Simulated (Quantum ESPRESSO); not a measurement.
**BaZrO3 (Pm-3m): zone-centre phonons**

Aim: the zone-centre modes of BaZrO3 (Pm-3m).

Method: DFT LDA, scalar-relativistic, plane waves, PseudoDojo norm-conserving pseudopotentials, in Quantum ESPRESSO 7.5.

This is a report of a sequence of runs, with most program output left out.

## Step 1: Starting point

Symmetry: Pm-3m, No. 221, cubic system. Conventional cell: a = 4.191 Å, b = 4.191 Å, c = 4.191 Å, α = 90.00°, β = 90.00°, γ = 90.00°. Ba has 12 O at 2.96 Å nearest. Nearest to Zr lie 6 O at 2.10 Å. O has 2 Zr at 2.10 Å and 4 Ba at 2.96 Å nearest. Farther neighbours and most contacts between anions are not listed.

Structure file:

```cif
data_structure
_symmetry_space_group_name_H-M 'P 1'
_symmetry_Int_Tables_number 1
_cell_length_a 4.1913
_cell_length_b 4.1913
_cell_length_c 4.1913
_cell_angle_alpha 90.000
_cell_angle_beta 90.000
_cell_angle_gamma 90.000
_cell_volume 73.63
loop_
_atom_site_label
_atom_site_type_symbol
_atom_site_fract_x
_atom_site_fract_y
_atom_site_fract_z
_atom_site_occupancy
Ba1 Ba 0.00000 0.00000 0.00000 1
Zr2 Zr 0.50000 0.50000 0.50000 1
O3 O 0.00000 0.50000 0.50000 1
O4 O 0.50000 0.00000 0.50000 1
O5 O 0.50000 0.50000 0.00000 1
```

## Step 2: A probe with smearing

Before anything dear is run, a loose run with smearing shows whether this is a metal and how far the cell is from rest.

File probe.in:

```
&CONTROL
  calculation = 'scf'
  prefix      = 'x'
  outdir      = './tmp'
  pseudo_dir  = './pseudo'
  tprnfor     = .true.
  tstress     = .true.
  verbosity   = 'high'
/
&SYSTEM
  ibrav       = 1
  celldm(1)   = 7.9204847
  nat         = 5
  ntyp        = 3
  ecutwfc     = 92.0
  occupations = 'smearing'
  smearing    = 'gaussian'
  degauss     = 0.01
/
&ELECTRONS
  conv_thr         = 1.0d-07
  mixing_beta      = 0.7
  electron_maxstep = 100
/
ATOMIC_SPECIES
 Ba    137.3270  Ba.upf
 Zr     91.2240  Zr.upf
 O      15.9990  O.upf
ATOMIC_POSITIONS crystal
 Ba     0.000000000   0.000000000   0.000000000
 Zr     0.500000000   0.500000000   0.500000000
 O      0.000000000   0.500000000   0.500000000
 O      0.500000000   0.000000000   0.500000000
 O      0.500000000   0.500000000   0.000000000
K_POINTS automatic
 4 4 4 0 0 0
```

The run is started by

```bash
OMP_NUM_THREADS=1 mpirun -n 4 pw.x -nk 4 -in probe.in > probe.out
```

Run time: 4.4 s. Hardware: 4 MPI ranks of AMD EPYC 9B45 (Zen 5), shared host.

Read from the output:

| Property | Result |
| --- | --- |
| volume per atom | 14.73 Å³ |
| pressure | -4.895 GPa |
| gap on the k-mesh | 3.105 eV |

A gap of 3.1 eV opens on this mesh, so the crystal is taken as an insulator; the start stands at -4.9 GPa.

## Step 3: Relaxation

The relaxation runs at a cutoff a fifth above that of the response, since stress converges more slowly with the basis than frequencies do. Forces and stress are brought to rest with tight thresholds.

File relax.in:

```
&CONTROL
  calculation   = 'vc-relax'
  prefix        = 'x'
  outdir        = './tmp'
  pseudo_dir    = './pseudo'
  tprnfor       = .true.
  tstress       = .true.
  forc_conv_thr = 2.0d-05
  etot_conv_thr = 1.0d-07
  nstep         = 40
/
&SYSTEM
  ibrav       = 1
  celldm(1)   = 7.9204847
  nat         = 5
  ntyp        = 3
  ecutwfc     = 110
  occupations = 'fixed'
  nbnd        = 22
/
&ELECTRONS
  conv_thr         = 1.0d-11
  mixing_beta      = 0.7
  electron_maxstep = 100
/
&IONS
/
&CELL
  press_conv_thr = 0.2
/
ATOMIC_SPECIES
 Ba    137.3270  Ba.upf
 Zr     91.2240  Zr.upf
 O      15.9990  O.upf
ATOMIC_POSITIONS crystal
 Ba     0.000000000   0.000000000   0.000000000
 Zr     0.500000000   0.500000000   0.500000000
 O      0.000000000   0.500000000   0.500000000
 O      0.500000000   0.000000000   0.500000000
 O      0.500000000   0.500000000   0.000000000
K_POINTS automatic
 6 6 6 0 0 0
```

The run is started by

```bash
OMP_NUM_THREADS=1 mpirun -n 4 pw.x -nk 4 -in relax.in > relax.out
```

Wall time 46 s (4 MPI ranks).

Relaxation path:

```
step  energy less that of the first step (eV)  largest force (eV/Å)  pressure (GPa)  volume (Å³)
   1                                   0.0000                0.0000           -4.91        73.63
   2                                  -0.0333                0.0000           -0.84        71.80
   3                                  -0.0342                0.0000            0.04        71.44
   4                                  -0.0342                0.0000            0.00        71.46
   5                                  -0.0342                0.0000            0.00        71.46
   6                                  -0.0342                0.0000            0.00        71.46
```

```
conventional cell, symmetrised  before  after  change
                         a (Å)   4.191  4.150  -1.0 %
                         b (Å)   4.191  4.150  -1.0 %
                         c (Å)   4.191  4.150  -1.0 %
              volume (Å³/atom)   14.73  14.29  -3.0 %
```

The relaxed structure:

```cif
data_structure
_symmetry_space_group_name_H-M 'P 1'
_symmetry_Int_Tables_number 1
_cell_length_a 4.1497
_cell_length_b 4.1497
_cell_length_c 4.1497
_cell_angle_alpha 90.000
_cell_angle_beta 90.000
_cell_angle_gamma 90.000
_cell_volume 71.46
loop_
_atom_site_label
_atom_site_type_symbol
_atom_site_fract_x
_atom_site_fract_y
_atom_site_fract_z
_atom_site_occupancy
Ba1 Ba 0.00000 0.00000 0.00000 1
Zr2 Zr 0.50000 0.50000 0.50000 1
O3 O 0.00000 0.50000 0.50000 1
O4 O 0.50000 0.00000 0.50000 1
O5 O 0.50000 0.50000 0.00000 1
```

The last row of the table of steps is pw.x's closing run on a basis chosen anew for the final cell, so its energy can jump.

This step gave:

```yaml
volume_per_atom: 14.29 Å³
pressure: 0 GPa
gap_on_the_k_mesh: 3.173 eV
```

The volume changes by -3.0 % from the cell with which this run began.

## Step 4: Self-consistent run for the response

The response is built on this ground state, so it is converged far tighter than an energy would need. With a gap, occupations are fixed, which also allows the response to an electric field.

File scf.in:

```
&CONTROL
  calculation = 'scf'
  prefix      = 'x'
  outdir      = './tmp'
  pseudo_dir  = './pseudo'
  tprnfor     = .true.
  tstress     = .true.
/
&SYSTEM
  ibrav       = 1
  celldm(1)   = 7.84170803
  nat         = 5
  ntyp        = 3
  ecutwfc     = 92.0
  occupations = 'fixed'
  nbnd        = 22
/
&ELECTRONS
  conv_thr         = 1.0d-12
  mixing_beta      = 0.7
  electron_maxstep = 100
/
ATOMIC_SPECIES
 Ba    137.3270  Ba.upf
 Zr     91.2240  Zr.upf
 O      15.9990  O.upf
ATOMIC_POSITIONS crystal
 Ba     0.000000000   0.000000000   0.000000000
 Zr     0.500000000   0.500000000   0.500000000
 O      0.000000000   0.500000000   0.500000000
 O      0.500000000   0.000000000   0.500000000
 O      0.500000000   0.500000000   0.000000000
K_POINTS automatic
 6 6 6 0 0 0
```

The run is started by

```bash
OMP_NUM_THREADS=1 mpirun -n 4 pw.x -nk 4 -in scf.in > scf.out
```

Run time: 9.8 s. Hardware: 4 MPI ranks; 39 s of CPU time.

Numbers from this step:

```yaml
pressure: 0.001 GPa
```

The cell stands at 0.001 GPa, close enough for phonons.

## Step 5: Linear response at Γ

At q = 0 one unit cell holds all displacements; symmetry groups them into irreducible representations that are solved one by one. The response to a field gives ε∞ and the Born charges, which polar modes need.

File ph.in:

```
phonons
&INPUTPH
  prefix = 'x'
  outdir = './tmp'
  fildyn = 'g.dyn'
  tr2_ph = 1.0d-18
  epsil  = .true.
/
0.000000000000 0.000000000000 0.000000000000
```

The run is started by

```bash
OMP_NUM_THREADS=1 mpirun -n 4 ph.x -nk 4 -in ph.in > ph.out
```

It took 4.8 min on 4 MPI ranks; 19 min of CPU time.

Read from the output:

```
miss of the charge sum rule                                       : 0.009650 e
largest acoustic frequency at the zone centre before the sum rule : -2 cm⁻¹
highest optical zone-centre mode (no LO-TO term)                  : 524.5 cm⁻¹
lowest optical zone-centre mode                                   : 97.21 cm⁻¹
mean high-frequency dielectric constant                           : 4.902
largest Born charge in size (third of the trace)                  : 6.114 e
```

Born charge (rows field, columns displacement), before the sum rule (e), principal values of the symmetric part by kind of site:

```
atom  atoms with these values    low  middle   high   mean
 Ba1                        1   2.74    2.74   2.74   2.74
 Zr2                        1   6.11    6.11   6.11   6.11
  O3                        3  -4.80   -2.03  -2.03  -2.95
```

In full for Ba1:

```
2.74 0.00 0.00
0.00 2.74 0.00
0.00 0.00 2.74
```

High-frequency dielectric tensor:

```
4.90 0.00 0.00
0.00 4.90 0.00
0.00 0.00 4.90
```

The acoustic modes at Γ come out as far as 2.0 cm⁻¹ from zero, where they should vanish, a small numerical error; the Born charges miss their sum rule by 0.0096 e, which is good.

## Step 6: Zone-centre analysis

A rigid shift of the crystal must cost nothing, but grids and finite bases break this; the acoustic sum rule is imposed before the matrix is diagonalised again. With Born charges the intensities follow, and the static dielectric tensor.

File dynmat.in:

```
&INPUT
  fildyn = 'g.dyn'
  asr    = 'simple'
  fileig = 'dynmat.eig'
  lperm  = .true.
/
```

The run is started by

```bash
dynmat.x -in dynmat.in > dynmat.out
```

Run time: 0.56 s. Hardware: 1 thread.

Numbers from this step:

| Quantity | Value |
| --- | --- |
| lowest optical zone-centre mode | 97.29 cm⁻¹ |
| mean static dielectric constant | 64.51 |

Unit eigenvectors of the mass-weighted matrix after the sum rule; no LO-TO term. The modes at Γ (shares of kinetic energy by element, %):

```
mode  frequency (cm⁻¹)  symmetry  Ba %  Zr %  O %
   1               0.0  acoustic    50    33   17
   2               0.0  acoustic    50    33   17
   3               0.0  acoustic    50    33   17
   4              97.3       T1u    42     9   49
   5              97.3       T1u    42     9   49
   6              97.3       T1u    42     9   49
   7             172.4       T2u     0     0  100
   8             172.4       T2u     0     0  100
   9             172.4       T2u     0     0  100
  10             194.0       T1u     8    56   36
  11             194.0       T1u     8    56   36
  12             194.0       T1u     8    56   36
  13             524.5       T1u     0     2   97
  14             524.5       T1u     0     2   97
  15             524.5       T1u     0     2   97
```

Displacements in mode 5 (97.3 cm⁻¹), the largest set to 1:
```
Ba1  0.48  0.08  0.00
Zr2 -0.27 -0.05  0.00
O3  -0.58 -0.17  0.00
O4  -1.00 -0.10  0.00
O5  -1.00 -0.17  0.00
```

Displacements in mode 13 (524.5 cm⁻¹), the largest set to 1:
```
Ba1 -0.01  0.00  0.00
Zr2 -0.07  0.00  0.00
O3   1.00  0.00  0.00
O4  -0.26 -0.02  0.00
O5  -0.26  0.00  0.00
```

Degenerate modes summed, no LO-TO term. Infrared lines, with heights relative to the strongest:

```
position (cm⁻¹)  lines merged  label  IR intensity, relative
             97             3    T1u                      58
            172             3    T2u                     0.0
            194             3    T1u                      93
            525             3    T1u                     100
```

Static dielectric tensor (ions relaxed, fixed cell):

```
64.51  0.00  0.00
 0.00 64.51  0.00
 0.00  0.00 64.51
```

The rule moves no optical mode by more than 0.2 cm⁻¹.

## Step 7: Modes along a direction of q (1 0 0)

A longitudinal polar mode sets up a macroscopic field that stiffens it; the term hangs on the direction from which q goes to zero.

File dynmat.in:

```
&INPUT
  fildyn = 'g.dyn'
  asr    = 'simple'
  fileig = 'dynmat.eig'
  q(1)   = 1.0
  q(2)   = 0.0
  q(3)   = 0.0
/
```

The run is started by

```bash
dynmat.x -in dynmat.in > dynmat.out
```

Wall time 0.55 s (1 thread).

Numbers from this step:

```
highest mode moved by the LO-TO term : 714.0 cm⁻¹
```

Zone-centre frequencies as printed; negative means imaginary. Modes:

```
mode  frequency (cm⁻¹)
   1                 0
   2                 0
   3                 0
   4             97.29
   5             97.29
   6             137.8
   7             172.4
   8             172.4
   9             172.4
  10               194
  11               194
  12             365.2
  13             524.5
  14             524.5
  15               714
```

The field moves 3 modes; the highest of them now lies at 714 cm⁻¹, where the highest that moved away lay at 524.

## Step 8: Ground state, volume × 0.94

Bonds stiffen under compression, so frequencies follow the volume; the atoms are not relaxed anew.

scf.in, as its differences from that of step 4:

```diff
@@ -10,3 +10,3 @@
   ibrav       = 1
-  celldm(1)   = 7.84170803
+  celldm(1)   = 7.68162826
   nat         = 5
```

The run is started by

```bash
OMP_NUM_THREADS=1 mpirun -n 4 pw.x -nk 4 -in scf.in > scf.out
```

Wall time 9.7 s (4 MPI ranks).

Numbers from this step:

```yaml
volume_per_atom: 13.43 Å³
pressure: 12.40 GPa
gap_on_the_k_mesh: 3.293 eV
```

## Step 9: Linear response at Γ, volume × 0.94

It starts from a fresh copy of the ground state of step 8.

ph.in, as its differences from that of step 5:

```diff
@@ -4,3 +4,3 @@
   outdir = './tmp'
-  fildyn = 'g.dyn'
+  fildyn = 's.dyn'
   tr2_ph = 1.0d-18
```

The run is started by

```bash
OMP_NUM_THREADS=1 mpirun -n 4 ph.x -nk 4 -in ph.in > ph.out
```

It took 4.7 min on 4 MPI ranks; 19 min of CPU time.

This step gave:

| Item | Value |
| --- | --- |
| miss of the charge sum rule | 0.01007 e |
| largest acoustic frequency at the zone centre before the sum rule | -1.47 cm⁻¹ |
| highest optical zone-centre mode (no LO-TO term) | 611.8 cm⁻¹ |
| lowest optical zone-centre mode | 120.3 cm⁻¹ |
| mean high-frequency dielectric constant | 4.914 |
| largest Born charge in size (third of the trace) | 6.132 e |

Born charge (rows field, columns displacement), before the sum rule (e), principal values of the symmetric part by kind of site:

```
atom  atoms with these values    low  middle   high   mean
 Ba1                        1   2.77    2.77   2.77   2.77
 Zr2                        1   6.13    6.13   6.13   6.13
  O3                        3  -4.79   -2.06  -2.06  -2.97
```

In full for Ba1:

```
2.77 0.00 0.00
0.00 2.77 0.00
0.00 0.00 2.77
```

High-frequency dielectric tensor:

```
4.91 0.00 0.00
0.00 4.91 0.00
0.00 0.00 4.91
```

The highest optical mode without the LO-TO term lies at 611.8 cm⁻¹, and the lowest at 120.3 cm⁻¹.

## Step 10: Self-consistent run for the response, volume × 0.97

scf.in, as its differences from that of step 8:

```diff
@@ -10,3 +10,3 @@
   ibrav       = 1
-  celldm(1)   = 7.68162826
+  celldm(1)   = 7.76249345
   nat         = 5
```

The run is started by

```bash
OMP_NUM_THREADS=1 mpirun -n 4 pw.x -nk 4 -in scf.in > scf.out
```

It took 9.7 s on 4 MPI ranks.

Read from the output:

| Item | Value |
| --- | --- |
| volume per atom | 13.86 Å³ |
| pressure | 5.7 GPa |
| gap on the k-mesh | 3.234 eV |

## Step 11: Linear response at Γ, volume × 0.97

It starts from a fresh copy of the ground state of step 10.

ph.in is that of step 9.

The run is started by

```bash
OMP_NUM_THREADS=1 mpirun -n 4 ph.x -nk 4 -in ph.in > ph.out
```

Elapsed: 4.8 min, on 4 MPI ranks.

Read from the output:

```yaml
miss_of_the_charge_sum_rule: 0.009850 e
largest_acoustic_frequency_at_the_zone_centre_before_the_sum_rule: -2.19 cm⁻¹
highest_optical_zone_centre_mode_no_lo_to_term: 566.7 cm⁻¹
lowest_optical_zone_centre_mode: 109.7 cm⁻¹
mean_high_frequency_dielectric_constant: 4.906
largest_born_charge_in_size_third_of_the_trace: 6.121 e
```

Born charge (rows field, columns displacement), before the sum rule (e), principal values of the symmetric part by kind of site:

```
atom  atoms with these values    low  middle   high   mean
 Ba1                        1   2.75    2.75   2.75   2.75
 Zr2                        1   6.12    6.12   6.12   6.12
  O3                        3  -4.79   -2.04  -2.04  -2.96
```

In full for Zr2:

```
6.12 0.00 0.00
0.00 6.12 0.00
0.00 0.00 6.12
```

The highest optical mode without the LO-TO term lies at 566.7 cm⁻¹, -45.0 from the run before, and the lowest at 109.7 cm⁻¹.

(Continued in part 2 of 2.)

[Host names and launcher messages were left out of these logs when they were recorded.]

[Logs are printed without paths, hosts, clocks, repeated set-up lines and the standing remarks that a program may print on its own settings, such as how far it seeks lower states.]

[Hosts, paths, dates, database ids (printed as entryN), source tags and the programs' standing remarks are cut or masked in the printed files.]
